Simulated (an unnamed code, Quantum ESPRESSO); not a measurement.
# Charging Li(110), 4 layers, one monolayer of Na on longbridge sites, part 2 of 5

How does the Fermi level of Li(110), 4 layers, one monolayer of Na on longbridge sites move as charge is added against a counter-electrode?

Quantum ESPRESSO 7.5; plane-wave DFT, PBE, GBRV ultrasoft pseudopotentials; geometry by the unnamed code with PAW datasets.

So far. Step 2 (Geometry from the unnamed code): The relaxation lowers the energy by 12 meV an atom. Held were the atoms numbered 1 and 2; the forces quoted are those on the free ones.

## (3) SCF with pw.x: charge -0.0258 e

ESM with bc3 puts vacuum below and a metal electrode at the cell's upper end, z = c/2, which holds the counter charge and sets the zero of potential. tot_charge counts missing electrons, so a negative value adds electrons. The energies and forces that the log prints for charged cells are not used here.

Level of this step: plane-wave DFT, PBE, GBRV ultrasoft pseudopotentials (Quantum ESPRESSO 7.5).

q0.in

```
&control
  prefix = 'q0'
  outdir = './out'
  pseudo_dir = './pseudo'
  calculation = 'scf'
  tprnfor = .true.
/
&system
  ibrav = 0
  nat = 5
  ntyp = 2
  ecutwfc = 40
  ecutrho = 200
  occupations = 'smearing'
  smearing = 'mv'
  degauss = 0.02
  assume_isolated = 'esm'
  esm_bc = 'bc3'
  tot_charge = -0.0258
/
&electrons
  conv_thr = 1e-08
  mixing_beta = 0.4
  electron_maxstep = 120
  mixing_mode = 'local-TF'
/
ATOMIC_SPECIES
  Li  6.9400  li_pbe_v1.4.uspp.F.UPF
  Na  22.9898  na_pbe_v1.5.uspp.F.UPF
CELL_PARAMETERS angstrom
  2.46780266630000 -1.74500000000000 0.00000000000000
  2.46780266630000 1.74500000000000 0.00000000000000
  0.00000000000000 0.00000000000000 25.40340799900000
ATOMIC_POSITIONS crystal
  Li  0.000000000000 0.000000000000 -0.086635400852
  Li  0.500000000000 0.500000000000 0.010509150248
  Li  0.000000000000 0.000000000000 0.105141021957
  Li  0.500000000000 0.500000000000 0.199112842026
  Na  0.000000000000 0.000000000000 0.308408794414
K_POINTS automatic
  8 8 1 0 0 0
```

The run is started by

```sh
$ OMP_NUM_THREADS=1 mpirun -n 2 pw.x -nk 2 -in q0.in > q0.out
```

What it wrote:

```text
Program PWSCF v.7.5 starts
[citation notice left out]

     Parallel version (MPI & OpenMP), running on       2 processor cores
     Number of MPI processes:                 2
     Threads/MPI process:                     1

     MPI processes distributed on     1 nodes
[...]
Current dimensions of program PWSCF are:
     Max number of different atomic species (ntypx) = 10
     Max number of k-points (npk) =  40000
     Max angular momentum in pseudopotentials (lmaxx) =  4
     Message from routine setup:
     using ibrav=0 with symmetry is DISCOURAGED, use correct ibrav instead

     K-points division:     npool     =       2
     Subspace diagonalization in iterative solution of the eigenvalue problem:
     a serial algorithm will be used

     G-vector sticks info
     --------------------
     sticks:   dense  smooth     PW     G-vecs:    dense   smooth      PW
     Sum         483     395    129                70439    50515    9253

     Using Slab Decomposition

     bravais-lattice index     =            0
     lattice parameter (alat)  =       5.7116  a.u.
     unit-cell volume          =    1476.4694 (a.u.)^3
     number of atoms/cell      =            5
     number of atomic types    =            2
     number of electrons       =        21.03
     number of Kohn-Sham states=           15
     kinetic-energy cutoff     =      40.0000  Ry
     charge density cutoff     =     200.0000  Ry
     scf convergence threshold =      1.0E-08
     mixing beta               =       0.4000
     number of iterations used =            8  local-TF  mixing
     Exchange-correlation=  SLA  PW   PBX  PBC
                           (   1   4   3   4   0   0   0)

     Effective Screening Medium Method
     =================================
     Boundary Conditions: Vacuum-Slab-Metal
     total charge in unit cell        =  -0.0258
     grid points for fit at edges     =        4

     celldm(1)=   5.711562  celldm(2)=   0.000000  celldm(3)=   0.000000
     celldm(4)=   0.000000  celldm(5)=   0.000000  celldm(6)=   0.000000

     crystal axes: (cart. coord. in units of alat)
               a(1) = (   0.816497  -0.577350   0.000000 )
               a(2) = (   0.816497   0.577350   0.000000 )
               a(3) = (   0.000000   0.000000   8.404965 )

     reciprocal axes: (cart. coord. in units 2 pi/alat)
               b(1) = (  0.612372 -0.866025  0.000000 )
               b(2) = (  0.612372  0.866025 -0.000000 )
               b(3) = ( -0.000000  0.000000  0.118977 )

     PseudoPot. # 1 for Li read from file:
     ./pseudo/li_pbe_v1.4.uspp.F.UPF
     Pseudo is Ultrasoft, Zval =  3.0
     Generated by new atomic code, or converted to UPF format
     Using radial grid of  751 points,  5 beta functions with:
                l(1) =   0
                l(2) =   0
                l(3) =   0
                l(4) =   1
                l(5) =   1
     Q(r) pseudized with 10 coefficients,  rinner =    1.150   1.150   1.150

     PseudoPot. # 2 for Na read from file:
     ./pseudo/na_pbe_v1.5.uspp.F.UPF
     Pseudo is Ultrasoft, Zval =  9.0
     Generated by new atomic code, or converted to UPF format
     Using radial grid of  819 points,  5 beta functions with:
                l(1) =   0
                l(2) =   0
                l(3) =   1
                l(4) =   1
                l(5) =   2
     Q(r) pseudized with  8 coefficients,  rinner =    1.250   1.250   1.250
                                                       1.250   1.250

     atomic species   valence    mass     pseudopotential
     Li                3.00     6.94000     Li( 1.00)
     Na                9.00    22.98980     Na( 1.00)

      4 Sym. Ops. (no inversion) found

   Cartesian axes

     site n.     atom                  positions (alat units)
         1        Li     tau(   1) = (   0.0000000   0.0000000  -0.7281675  )
         2        Li     tau(   2) = (   0.8164966   0.0000000   0.0883290  )
         3        Li     tau(   3) = (   0.0000000   0.0000000   0.8837066  )
         4        Li     tau(   4) = (   0.8164966   0.0000000   1.6735365  )
         5        Na     tau(   5) = (   0.0000000   0.0000000   2.5921652  )

     number of k points=    21  Marzari-Vanderbilt smearing, width (Ry)=  0.0200
                       cart. coord. in units 2pi/alat
        k(    1) = (   0.0000000   0.0000000   0.0000000), wk =   0.0312500
        k(    2) = (   0.0765466   0.1082532   0.0000000), wk =   0.1250000
        k(    3) = (   0.1530931   0.2165064   0.0000000), wk =   0.1250000
        k(    4) = (   0.2296397   0.3247595   0.0000000), wk =   0.1250000
        k(    5) = (  -0.3061862  -0.4330127   0.0000000), wk =   0.0625000
        k(    6) = (   0.1530931   0.0000000   0.0000000), wk =   0.0625000
        k(    7) = (   0.2296397   0.1082532   0.0000000), wk =   0.1250000
        k(    8) = (   0.3061862   0.2165064   0.0000000), wk =   0.1250000
        k(    9) = (  -0.2296397  -0.5412659   0.0000000), wk =   0.1250000
        k(   10) = (  -0.1530931  -0.4330127   0.0000000), wk =   0.1250000
[...]
k(   21) = (  -0.6123724   0.0000000   0.0000000), wk =   0.0312500

     Dense  grid:    70439 G-vectors     FFT dimensions: (  25,  25, 225)

     Smooth grid:    50515 G-vectors     FFT dimensions: (  24,  24, 200)

     Initial potential from superposition of free atoms

     starting charge      19.1907, renormalised to      21.0258

     negative rho (up, down):  2.573E-04 0.000E+00
     Starting wfcs are   25 randomized atomic wfcs

     Self-consistent Calculation

     iteration #  1     ecut=    40.00 Ry     beta= 0.40
     Davidson diagonalization with overlap
     c_bands:  5 eigenvalues not converged
     c_bands:  5 eigenvalues not converged
     c_bands:  3 eigenvalues not converged
     c_bands:  5 eigenvalues not converged
     c_bands:  2 eigenvalues not converged
     c_bands:  4 eigenvalues not converged
     ethr =  1.00E-02,  avg # of iterations = 24.7

     negative rho (up, down):  3.523E-01 0.000E+00

     total energy              =    -140.48347992 Ry
     estimated scf accuracy    <     569.60928521 Ry

     iteration #  2     ecut=    40.00 Ry     beta= 0.40
[...]
c_bands:  3 eigenvalues not converged
     c_bands:  3 eigenvalues not converged
[...]
estimated scf accuracy    <      16.63325624 Ry

     iteration #  6     ecut=    40.00 Ry     beta= 0.40
[...]
negative rho (up, down):  2.249E-01 0.000E+00

[...]
total energy              =    -152.46370071 Ry
     estimated scf accuracy    <       6.74577088 Ry

     iteration #  7     ecut=    40.00 Ry     beta= 0.40
[...]
c_bands:  2 eigenvalues not converged
     c_bands:  2 eigenvalues not converged
     c_bands:  2 eigenvalues not converged
     c_bands:  2 eigenvalues not converged
     c_bands:  1 eigenvalues not converged
[...]
negative rho (up, down):  1.718E-01 0.000E+00

[...]
total energy              =    -153.87912527 Ry
     estimated scf accuracy    <       3.12418416 Ry

     iteration #  8     ecut=    40.00 Ry     beta= 0.40
[...]
negative rho (up, down):  9.645E-02 0.000E+00

[...]
total energy              =    -154.30345002 Ry
     estimated scf accuracy    <       1.89408842 Ry

     iteration #  9     ecut=    40.00 Ry     beta= 0.40
[...]
negative rho (up, down):  2.818E-01 0.000E+00

[...]
total energy              =    -154.55960637 Ry
     estimated scf accuracy    <       5.22435294 Ry

     iteration # 10     ecut=    40.00 Ry     beta= 0.40
[...]
negative rho (up, down):  2.444E-01 0.000E+00

[...]
total energy              =    -154.09679146 Ry
     estimated scf accuracy    <       3.17818736 Ry

     iteration # 11     ecut=    40.00 Ry     beta= 0.40
[...]
negative rho (up, down):  2.174E-01 0.000E+00

[...]
total energy              =    -154.13720507 Ry
     estimated scf accuracy    <       1.24155219 Ry

     iteration # 12     ecut=    40.00 Ry     beta= 0.40
[...]
negative rho (up, down):  3.305E-01 0.000E+00

[...]
total energy              =    -153.73349364 Ry
     estimated scf accuracy    <       1.29639893 Ry

[... 30 further iterations ...]
     iteration # 43     ecut=    40.00 Ry     beta= 0.40
[...]
negative rho (up, down):  4.633E-05 0.000E+00

[...]
total energy              =    -153.20941277 Ry
     estimated scf accuracy    <       0.00002860 Ry

     iteration # 44     ecut=    40.00 Ry     beta= 0.40
[...]
c_bands:  1 eigenvalues not converged
[...]
negative rho (up, down):  1.968E-05 0.000E+00

[...]
total energy              =    -153.21013344 Ry
     estimated scf accuracy    <       0.00000960 Ry

     iteration # 45     ecut=    40.00 Ry     beta= 0.40
[...]
negative rho (up, down):  3.648E-05 0.000E+00

[...]
total energy              =    -153.20974489 Ry
     estimated scf accuracy    <       0.00001559 Ry

     iteration # 46     ecut=    40.00 Ry     beta= 0.40
[...]
negative rho (up, down):  5.184E-05 0.000E+00

[...]
total energy              =    -153.20839189 Ry
     estimated scf accuracy    <       0.00000548 Ry

     iteration # 47     ecut=    40.00 Ry     beta= 0.40
[...]
negative rho (up, down):  2.777E-06 0.000E+00

[...]
total energy              =    -153.20781708 Ry
     estimated scf accuracy    <       0.00001255 Ry

     iteration # 48     ecut=    40.00 Ry     beta= 0.40
[...]
negative rho (up, down):  3.994E-06 0.000E+00

[...]
total energy              =    -153.20794174 Ry
     estimated scf accuracy    <       0.00000023 Ry

     iteration # 49     ecut=    40.00 Ry     beta= 0.40
[...]
c_bands:  4 eigenvalues not converged
     c_bands:  1 eigenvalues not converged
     c_bands:  4 eigenvalues not converged
     c_bands:  1 eigenvalues not converged
     c_bands:  4 eigenvalues not converged
     c_bands:  1 eigenvalues not converged
     c_bands:  1 eigenvalues not converged
     c_bands:  1 eigenvalues not converged
[...]
negative rho (up, down):  5.188E-06 0.000E+00

[...]
total energy              =    -153.20799758 Ry
     estimated scf accuracy    <       0.00000051 Ry

     iteration # 50     ecut=    40.00 Ry     beta= 0.40
[...]
negative rho (up, down):  4.152E-06 0.000E+00

[...]
total energy              =    -153.20804345 Ry
     estimated scf accuracy    <       0.00000031 Ry

     iteration # 51     ecut=    40.00 Ry     beta= 0.40
[...]
negative rho (up, down):  1.998E-06 0.000E+00

[...]
total energy              =    -153.20815417 Ry
     estimated scf accuracy    <       0.00000003 Ry

     iteration # 52     ecut=    40.00 Ry     beta= 0.40
[...]
negative rho (up, down):  1.697E-06 0.000E+00

[...]
End of self-consistent calculation

          k = 0.0000 0.0000 0.0000 (  6323 PWs)   bands (ev):

   -54.8917 -48.8618 -48.5194 -48.4166 -48.3245 -26.8046 -26.7619 -26.7488
    -5.3213  -4.9812  -4.2911  -3.2746  -2.2160  -1.6038   0.2476

          k = 0.0765 0.1083 0.0000 (  6333 PWs)   bands (ev):

   -54.8899 -48.8607 -48.5182 -48.4154 -48.3234 -26.8015 -26.7797 -26.7547
    -5.0821  -4.7391  -4.0518  -3.0394  -1.9646  -1.3240   0.5149

          k = 0.1531 0.2165 0.0000 (  6312 PWs)   bands (ev):

   -54.8856 -48.8579 -48.5153 -48.4125 -48.3207 -26.8335 -26.7942 -26.7578
    -4.3878  -4.0177  -3.3362  -2.3497  -1.2405  -0.4906   1.2278

          k = 0.2296 0.3248 0.0000 (  6293 PWs)   bands (ev):

   -54.8813 -48.8551 -48.5125 -48.4096 -48.3180 -26.8878 -26.7868 -26.7599
    -3.2759  -2.8736  -2.2047  -1.3497  -0.4990   0.7390   1.1431

          k =-0.3062-0.4330 0.0000 (  6286 PWs)   bands (ev):

   -54.8795 -48.8539 -48.5113 -48.4084 -48.3169 -26.9102 -26.7837 -26.7607
    -1.8547  -1.7903  -1.7014  -1.5408  -0.7826   0.8580   1.3988

          k = 0.1531 0.0000 0.0000 (  6309 PWs)   bands (ev):

   -54.8886 -48.8599 -48.5174 -48.4146 -48.3226 -26.7997 -26.7754 -26.7724
    -5.0031  -4.6564  -3.9676  -2.9542  -1.8751  -1.2306   0.6097

[...]
the Fermi energy is    -1.8217 ev

!    total energy              =    -153.20818290 Ry
     estimated scf accuracy    <          7.5E-09 Ry
     smearing contrib. (-TS)   =      -0.00007483 Ry
     internal energy E=F+TS    =    -153.20810807 Ry

     The total energy is F=E-TS. E is the sum of the following terms:
     one-electron contribution =   -4469.94460060 Ry
     hartree contribution      =    2228.14411334 Ry
     xc contribution           =     -27.81067666 Ry
     ewald contribution        =    2116.40305584 Ry

     convergence has been achieved in  52 iterations

     Forces acting on atoms (cartesian axes, Ry/au):

     atom    1 type  1   force =     0.00000000    0.00000000    0.00363082
     atom    2 type  1   force =     0.00000000    0.00000000   -0.00367919
     atom    3 type  1   force =     0.00000000    0.00000000   -0.00009077
     atom    4 type  1   force =     0.00000000    0.00000000    0.00002426
     atom    5 type  2   force =     0.00000000    0.00000000    0.00022677

     Total force =     0.005175     Total SCF correction =     0.000311

[...]
=------------------------------------------------------------------------------=
   JOB DONE.
=------------------------------------------------------------------------------=
[...]
```

Read from the output:

| Property | Result |
| --- | --- |
| Fermi energy | -1.822 eV |
| slope of the potential below | -0.01108 eV/Å |
| vacuum line at the lower end of the cell, over the Fermi level | 3.354 eV |
| slope of the potential above | -0.5131 eV/Å |
| vacuum line at the upper end of the cell, over the Fermi level | 1.829 eV |

The potential energy, planar mean oscillates, so the rows of the table below give means over windows of 2.49 Å about each position, cut where the curve ends. Its maxima inside the range that stand out by 2 % of the span (Å: eV): -1.0: 1.85, 1.5: 1.76, 3.8: 1.73, 6.3: 1.77, 7.8: 33.2, 10.4: 2.75. Its minima: -2.3: -2.73, 0.2: -2.41, 2.7: -2.31, 5.1: -2.46, 7.0: -0.124, 8.6: -0.661.

Electrostatic potential energy of an electron; zero at the Fermi level. Potential energy, planar mean against z; means over each step:

| z (Å) | potential energy, planar mean (eV) |
| --- | --- |
| -11.41 | 3.35 |
| -8.92 | 3.32 |
| -6.43 | 3.28 |
| -3.94 | 2.13 |
| -1.45 | -0.294 |
| 1.04 | -0.245 |
| 3.54 | -0.268 |
| 6.02 | 0.133 |
| 8.52 | 11.1 |
| 11.01 | 2.52 |

Routines nest. By routine:

| routine | calls |
| --- | --- |
| PWSCF | 1 |
| electrons | 1 |
| c_bands | 52 |
| cegterg | 580 |
| h_psi | 3888 |
| fftw | 61528 |
| vloc_psi | 3888 |
| sum_band | 52 |
| mix_rho | 52 |
| ffts | 6280 |
| newd | 53 |
| calbec | 4504 |
| h_psi:calbec | 3888 |
| add_vuspsi | 3888 |

The run needed 52 iterations to bring the estimated error under 1e-08 Ry.

Inside the slab this potential holds the local part of the pseudopotentials, which can be repulsive at the nuclei; only its value in the vacuum has a meaning of its own.

Gauss's law asks for a slope of 180.95 q/A = -0.542 eV/Å in the gap; the run gives -0.513.

## (4) Self-consistent run: charge -0.0129 e

The charge is stepped; where the run before has converged, its density is the start.

q1.in, as its differences from the input of step 3:

```diff
@@ -1,3 +1,3 @@
 &control
-  prefix = 'q0'
+  prefix = 'q1'
   outdir = './out'
@@ -18,3 +18,3 @@
   esm_bc = 'bc3'
-  tot_charge = -0.0258
+  tot_charge = -0.0129
 /
@@ -25,2 +25,3 @@
   mixing_mode = 'local-TF'
+  startingpot = 'file'
 /
```

The run is started by

```sh
$ cp -r out/q0.save out/q1.save
$ OMP_NUM_THREADS=1 mpirun -n 2 pw.x -nk 2 -in q1.in > q1.out
```

What it wrote:

```text
[banner, memory and clock lines left out]
Program PWSCF v.7.5 starts
[...]
Message from routine setup:
[...]
number of electrons       =        21.01
     number of Kohn-Sham states=           15
     kinetic-energy cutoff     =      40.0000  Ry
     charge density cutoff     =     200.0000  Ry
[...]
number of k points=    21  Marzari-Vanderbilt smearing, width (Ry)=  0.0200
[...]
Dense  grid:    70439 G-vectors     FFT dimensions: (  25,  25, 225)
[...]
The initial density is read from file :
[...]
negative rho (up, down):  1.696E-06 0.000E+00
     Starting wfcs are   25 randomized atomic wfcs
[...]
negative rho (up, down):  1.402E-04 0.000E+00
[...]
estimated scf accuracy    <       0.51286867 Ry
[...]
negative rho (up, down):  9.339E-06 0.000E+00
[...]
estimated scf accuracy    <       0.06609773 Ry
[...]
estimated scf accuracy    <       0.02612731 Ry
[...]
estimated scf accuracy    <       0.00390648 Ry
[...]
estimated scf accuracy    <       0.00197297 Ry
[...]
estimated scf accuracy    <       0.00367312 Ry
[...]
estimated scf accuracy    <       0.00247507 Ry
[...]
estimated scf accuracy    <       0.00175375 Ry
[...]
estimated scf accuracy    <       0.00043571 Ry
[...]
estimated scf accuracy    <       0.00023616 Ry
[...]
estimated scf accuracy    <       0.00018405 Ry
[...]
negative rho (up, down):  2.045E-05 0.000E+00
[...]
estimated scf accuracy    <       0.00001178 Ry
[...]
negative rho (up, down):  2.525E-05 0.000E+00
[...]
estimated scf accuracy    <       0.00000183 Ry
[...]
negative rho (up, down):  1.469E-05 0.000E+00
[...]
estimated scf accuracy    <       0.00000101 Ry
[...]
negative rho (up, down):  1.732E-06 0.000E+00
[...]
estimated scf accuracy    <       0.00000152 Ry
[...]
negative rho (up, down):  5.320E-07 0.000E+00
[...]
estimated scf accuracy    <       0.00000174 Ry
[...]
negative rho (up, down):  6.616E-07 0.000E+00
[...]
estimated scf accuracy    <       0.00000205 Ry
[...]
negative rho (up, down):  1.391E-06 0.000E+00
[...]
estimated scf accuracy    <       0.00000132 Ry
[...]
negative rho (up, down):  2.333E-06 0.000E+00
[...]
estimated scf accuracy    <       0.00000002 Ry
[...]
negative rho (up, down):  2.047E-06 0.000E+00
[...]
estimated scf accuracy    <       0.00000003 Ry
[...]
negative rho (up, down):  2.041E-06 0.000E+00
[...]
estimated scf accuracy    <       0.00000001 Ry
[...]
negative rho (up, down):  2.041E-06 0.000E+00
[...]
estimated scf accuracy    <       0.00000001 Ry
[...]
negative rho (up, down):  2.187E-06 0.000E+00
[...]
estimated scf accuracy    <       0.00000001 Ry
[...]
negative rho (up, down):  2.017E-06 0.000E+00
[...]
estimated scf accuracy    <       0.00000002 Ry
[...]
negative rho (up, down):  2.071E-06 0.000E+00
[...]
estimated scf accuracy    <       0.00000001 Ry
[...]
negative rho (up, down):  2.313E-06 0.000E+00
[...]
the Fermi energy is    -2.4264 ev
!    total energy              =    -153.20112982 Ry
     estimated scf accuracy    <          8.8E-09 Ry
     smearing contrib. (-TS)   =      -0.00014510 Ry
     internal energy E=F+TS    =    -153.20098472 Ry
[...]
one-electron contribution =   -4468.99479494 Ry
     hartree contribution      =    2227.19846318 Ry
     xc contribution           =     -27.80770880 Ry
     ewald contribution        =    2116.40305584 Ry
     convergence has been achieved in  26 iterations
[...]
Total force =     0.005169     Total SCF correction =     0.000177
[...]
```

This step gave:

| Quantity | Value |
| --- | --- |
| Fermi energy | -2.426 eV |
| slope of the potential below | -0.007254 eV/Å |
| vacuum line at the lower end of the cell, over the Fermi level | 3.327 eV |
| slope of the potential above | -0.2514 eV/Å |
| vacuum line at the upper end of the cell, over the Fermi level | 2.432 eV |

The electrode's potential over the Fermi level goes from 1.829 to 2.432 eV, the far face's from 3.354 to 3.327 eV.

[end of part 2 of 5]

[Logs are printed without paths, hosts, clocks, repeated set-up lines and the standing remarks that a program may print on its own settings, such as how far it seeks lower states.]

[Hosts, paths, dates, database ids (printed as entryN), source tags and the programs' standing remarks are cut or masked in the printed files.]

[Maps of the electrostatic potential energy from the unnamed code leave out the sawtooth potential of an applied field or a dipole correction, so their vacuum need not be flat; planar profiles and work functions include it.]
